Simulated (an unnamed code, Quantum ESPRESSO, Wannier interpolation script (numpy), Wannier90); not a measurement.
# free-standing square Rh monolayer, spacing 3.069 A in the unnamed code and in Quantum ESPRESSO with Wannier90, part 2 of 2

Aim: run one cell of free-standing square Rh monolayer, spacing 3.069 A through two programs and see how far the Hall conductivities agree.

unnamed code, and Quantum ESPRESSO with Wannier90; PBE, plane waves, spinors with spin–orbit coupling; Wannier interpolation.

So far, Hall conductivity along the spin axis (e²/h): step 4 (Berry-phase sums) 1.38.

### 8. Wannier90

Level of this step: PBE plane-wave DFT on spinors with spin-orbit coupling, PseudoDojo norm-conserving fully relativistic potentials; Wannier functions (Wannier90).

Wannier90 first disentangles the subspace, then fixes the gauge.

Contents of w.win:

```
num_wann = 18
num_bands = 81
exclude_bands = 1-8
dis_win_max = 23.78
dis_froz_max = 0.76
dis_num_iter = 200
dis_conv_tol = 1e-7
dis_mix_ratio = 0.8
num_iter = 200
conv_tol = 1e-6
conv_window = 4
num_print_cycles = 50
guiding_centres = true
spinors = true
spn_formatted = true
write_u_matrices = true
begin projections
f=0.000000,0.000000,0.500000:s;p;d
end projections
begin unit_cell_cart
ang
 3.06900000 0.00000000 0.00000000
 0.00000000 3.06900000 0.00000000
 0.00000000 0.00000000 14.00000000
end unit_cell_cart
begin atoms_frac
Rh 0.00000000 0.00000000 0.50000000
end atoms_frac
mp_grid = 5 5 1
begin kpoints
 0.0000000000 0.0000000000 0.0000000000
 0.0000000000 0.2000000000 0.0000000000
 0.0000000000 0.4000000000 0.0000000000
 ... (the rest of the uniform mesh)
end kpoints
```

On the command line:

```bash
$ OMP_NUM_THREADS=1 mpirun -n 2 wannier90.x w > wannier90.out
```

What it wrote:

```text
[excerpt: banners, tables of k-points and intermediate centres left out]
                                    SYSTEM
                                    ------
                              Lattice Vectors (Ang)
                    a_1     3.069000   0.000000   0.000000
                    a_2     0.000000   3.069000   0.000000
                    a_3     0.000000   0.000000  14.000000
                   Unit Cell Volume:     131.86265  (Ang^3)
                        Reciprocal-Space Vectors (Ang^-1)
                    b_1     2.047307   0.000000   0.000000
[...]
 All done: wannier90 exiting
```

Numbers from this step:

```yaml
gauge_invariant_spread: 17.96 Å²
diagonal_spread: 0.003272 Å²
off_diagonal_spread: 4.809 Å²
total_spread: 22.77 Å²
```

Interpolated by postw90 (geninterp) along a path through the zone, the model misses the run's bands near the Fermi energy by 4.4 meV r.m.s. (20 meV at most).

### 9. Berry-phase sums

The same sums are made on Wannier90's model.

A script takes Wannier90's subspace and gauge as they are, with no iterations of its own, and reads the exact spin matrices. Pairs of states closer than 0.02 eV are damped in the spin and orbital sums (the key broadening serves the optics alone). Meshes are rounded to multiples of the Wannier mesh, and the results are averaged over the point group, which imposes its zeros and equalities. The key l_leaves_out drops the listed p shells from the orbital operator. The cell holds 14.0 Å along the normal, vacuum included. Logs give S/cm of that cell; tables and results give the sheet's conductance, and components with a current or field along the normal have no meaning. The axis is that of the majority spin, which the programs print as a positive magnetization.

Contents of berry.in:

```
seed = w
model = wannier90
reduce_mesh = true
fermi_energy = -2.24224
temperature = 300
threads = 2
electrons = 9
moments = -0.000 -0.000 1.585
meshes = 55 55 1  115 115 1  170 170 1
outer_window = -5.5 23.78
frozen_window = -5.5 0.76
l_leaves_out = 2  # p shells of the metals
broadening = 0.1
plane = -0.5 -0.5 -0.0  1 0 0  0 1 0
plane_points = 61
node_window = 0.2
node_mesh = 14
```

On the command line:

```bash
$ python berry.py berry.in
```

What it wrote:

```text
Wannier interpolation of Berry-phase quantities

 bands 81, functions 18, k-points 25 (5 5 1), neighbours 6
 states in the outer window: 76 to 80; frozen: 10 to 14
 subspace: Omega_I = 17.9551 A^2 [...]; least singular value of the projections 2.22e-01; [...]; share on the trial orbitals 0.9882
 total spread 22.7676 A^2
   n      centre (A)                     spread (A^2)
   1    0.0073   -0.0024    7.9427     1.4126
   2    0.0007   -0.0017    7.9638     1.4709
   3   -0.0032   -0.0002    6.0546     1.4140
   4   -0.0017    0.0027    6.0389     1.4694
   5   -0.4855   -0.4790    7.0063     1.4953
   6    0.4980    0.4976    6.9981     1.5202
[...]
sums are averaged over 16 operations of the point group (8 with time reversal)
 Fermi level of the model for 9 electrons at 300 K: -2.2358 eV (+6 meV from the typed one)
 model ready after 1 s

 anomalous Hall conductivity at the Fermi level (S/cm)
   mesh            T = 0: yz          zx          xy    |  T: yz          zx          xy       seconds   points summed
   55   55    1          0.0         0.0       428.1  |         0.0         0.0       359.8       1.2      3025
  115  115    1          0.0         0.0       420.3  |         0.0         0.0       360.1       0.8      1950
  170  170    1          0.0         0.0       421.8  |         0.0         0.0       361.9       1.6      4275
 mesh 55 55 1: spin Hall z:xy x:yz y:zx     151.6      -0.4       2.0; orbital     476.1    -221.0    -153.8; Nernst   0.000   0.000   1.296
 mesh 115 115 1: spin Hall z:xy x:yz y:zx     149.6      -0.4       2.2; orbital     477.7    -221.0    -154.0; Nernst   0.000   0.000   1.318
 mesh 170 170 1: spin Hall z:xy x:yz y:zx     150.2      -0.4       2.2; orbital     478.1    -221.0    -154.1; Nernst   0.000   0.000   1.309
 largest part removed by the averaging on the shifted mesh 55 55 1 (noise of model and mesh): ahc 0, shc 1, ohc 1

 at the Fermi level, T = 300 K: states below 9.000, density of states 3.705 /eV a cell
 anomalous Nernst conductivity yz zx xy (A/(m K)):     0.000     0.000     1.309
 plasma energies xx yy zz (eV):    2.881    2.881    0.000
 spin moment of the model (muB):    0.000    0.000    1.633
 orbital moment about the atoms (muB):   0.0000   0.0000   0.3611
 spin Hall conductivity ((hbar/e) S/cm); rows current, columns field
   x         0.0        0.0        0.0
             0.0        0.0       -0.4
             0.0       -2.2        0.0
   y         0.0        0.0        0.4
             0.0        0.0        0.0
             2.2        0.0        0.0
   z         0.0      150.2        0.0
          -150.2        0.0        0.0
             0.0        0.0        0.0
 orbital (atom-centred) Hall conductivity ((hbar/e) S/cm); rows current, columns field
   x         0.0        0.0        0.0
             0.0        0.0     -221.0
             0.0      154.1        0.0
   y         0.0        0.0      221.0
             0.0        0.0        0.0
          -154.1        0.0        0.0
   z         0.0      478.1        0.0
          -478.1        0.0        0.0
             0.0        0.0        0.0
[...]
curvature map on 61 x 61 points: largest |Omega| x y z (A^2)        0.0        0.0      288.8

 touching points of neighbouring bands within 0.2 eV: 21 found (1 s; the search isn't exhaustive)
    k (fractional)              lower band  E-EF (eV)  Chern number
  -0.4198   0.1520   0.0000        9       0.103 line or unresolved
   0.1524  -0.4183   0.0000        9       0.102 line or unresolved
  -0.2985  -0.1998   0.0000        9      -0.099 line or unresolved
  -0.1991  -0.3005   0.0000        9      -0.096 line or unresolved
  -0.2021   0.2872   0.0000        9      -0.113 line or unresolved
   0.2878  -0.2020   0.0000        9      -0.112 line or unresolved
   0.1534  -0.1237   0.0000        9      -0.174 line or unresolved
  -0.1278   0.1513   0.0000        9      -0.172 line or unresolved
   0.1482   0.4362   0.0000        9       0.119 line or unresolved
   0.4361   0.1482   0.0000        9       0.119 line or unresolved
  -0.4779  -0.1423   0.0000        9       0.142 line or unresolved
  -0.1419  -0.4860   0.0000        9       0.144 line or unresolved
  -0.1525  -0.1256   0.0000        9      -0.173 line or unresolved
   0.2002  -0.2969   0.0000        9      -0.101 line or unresolved
  -0.2955   0.2006   0.0000        9      -0.103 line or unresolved
   0.2841   0.1849   0.0000        9      -0.108 line or unresolved
   0.1849   0.2841   0.0000        9      -0.108 line or unresolved
   0.1643   0.0846   0.0000        9      -0.190 line or unresolved
   0.0850   0.1642   0.0000        9      -0.190 line or unresolved
  -0.3519   0.0127   0.0000        9       0.132 line or unresolved
   0.0141  -0.3517   0.0000        9       0.131 line or unresolved

 done after 6 s
```

Run time: 7 s. Hardware: 2 threads; peak memory 0.13 GiB.

The model follows the run's bands within 1.5 eV of the Fermi energy to 4.4 meV r.m.s. and 20 meV at worst, inside the 50 and 400 meV that were set as limits.

On the meshes from coarse to fine the Hall conductance at 300 K reads 1.300, 1.301 and 1.308 e²/h. The last step changes it by under 1 %, so at the Fermi energy the sum has settled for this model.

On the meshes from coarse to fine the spin Hall component z:xy at 300 K reads 0.548, 0.541 and 0.543 (hbar/e) e²/h. The last step changes it by under 1 %, so at the Fermi energy the sum has settled for this model.

### 10. The two chains compared

Potentials: norm-conserving in the unnamed code, norm-conserving in Quantum ESPRESSO (the same PseudoDojo files). Cutoffs 960 and 1020.4 eV, self-consistent meshes 7×7×1 and 7×7×1, smearing 0.05 and 0.05 eV.

```tsv
quantity	unnamed code	Quantum ESPRESSO
Hall conductivity, xy (e²/h)	1.382	1.308
Nernst conductivity, xy (nA/K)	1.66	1.833
spin Hall conductivity ((hbar/e) e²/h)	0.538	0.543
miss along the path near the Fermi energy, r.m.s. (eV)	0.008409	0.0044
```

The runs together. Table of anomalous Hall conductivity by shift of the Fermi energy, zero at the neutral filling:

```tsv
shift of the Fermi energy (eV)	unnamed code (e²/h)	Quantum ESPRESSO (e²/h)
-1.50	0.309	0.386
-1.40	0.136	0.12
-1.35	-0.492	-0.511
-1.25	-1.27	-1.23
-1.20	-1.53	-1.45
-1.10	-2.10	-2.01
-1.00	-2.61	-2.52
-0.95	-2.67	-2.49
-0.85	-2.22	-2.08
-0.75	-2.43	-2.35
-0.70	-2.78	-2.79
-0.60	-1.53	-1.79
-0.55	-0.91	-0.979
-0.45	-0.814	-0.719
-0.35	-0.089	-0.055
-0.30	0.248	0.27
-0.20	0.812	0.824
-0.10	1.38	1.39
-0.05	1.52	1.50
0.00	1.38	1.31
0.05	0.928	0.858
0.10	0.759	0.79
0.20	1.83	1.90
0.30	1.10	1.17
0.35	0.734	0.776
0.45	0.288	0.305
0.55	0.171	0.179
0.60	0.149	0.154
0.70	0.12	0.124
0.75	0.111	0.113
0.85	0.095	0.097
0.95	0.083	0.084
1.00	0.078	0.079
1.10	0.07	0.071
1.20	0.063	0.063
1.25	0.059	0.06
1.35	0.053	0.053
1.40	0.051	0.051
1.50	0.046	0.046
```

### 11. By hand

The log gives 361.9 S/cm for a cell 14.00 Å high. A sheet's conductance is that value times the height: 361.9 S/cm × 14.00×10⁻⁸ cm = 5.067×10⁻⁵ S. One quantum is e²/h = 3.874×10⁻⁵ S, so the sheet carries 1.308 e²/h, whatever the vacuum.

### 12. Outcome

- Hall conductivity, xy, the unnamed code: 1.382 e²/h
- Hall conductivity, xy, Quantum ESPRESSO: 1.308 e²/h
- spin Hall conductivity, the unnamed code: 0.538 (hbar/e) e²/h
- spin Hall conductivity, Quantum ESPRESSO: 0.543 (hbar/e) e²/h

The Hall conductivities, 1.38 and 1.31, differ by 5.4 % of the larger. The spin Hall conductivities, 0.538 and 0.543, differ by 0.92 % of the larger. A shift of the Fermi energy by ±0.1 eV moves the largest component of the unnamed-code model between 0.759 and 1.52 e²/h, so doping, disorder or another functional can change it much. Leaving out the off-diagonal position elements (the tight-binding limit) moves the Hall vector by 0.56 %. Over the scan the two curves (xy) lie furthest apart at a shift of -0.65 eV (-2.48 against -2.76), which is 10 % of the larger curve's peak. Both models are summed by one script on like meshes, so this tests the states and the Wannier functions, not the sum. The spin operators differ too: projected for the unnamed code, exact for Quantum ESPRESSO. The self-consistent runs give net moments of 1.69 and 1.69 μB a cell. In the results only the spin Hall component with the spin along the moments is given; where spin–orbit splittings are small, it also hangs on the damping of close pairs (0.02 eV here). Only the intrinsic part is computed; wherever there are carriers, scattering adds side-jump and skew parts of either sign. The typed magnetic state was kept; it was not shown to be the lowest, and a real sample may order otherwise. The atoms were not relaxed.

[Logs and program files are shortened in this print: banners, set-up blocks, solver, clock and traceback lines can be left out without a mark of their own.]

[Logs are printed without paths, hosts, clocks, repeated set-up lines and the standing remarks that a program may print on its own settings, such as how far it seeks lower states.]

[Hosts, paths, dates, database ids (printed as entryN), source tags and the programs' standing remarks are cut or masked in the printed files.]

[Where a cell is said to come from a database of computed structures, the database is the Materials Project.]

[Lattice constants of own cells that a recipe calls measured were typed without a cited source.]

[This study's Quantum ESPRESSO runs used version 7.5.]
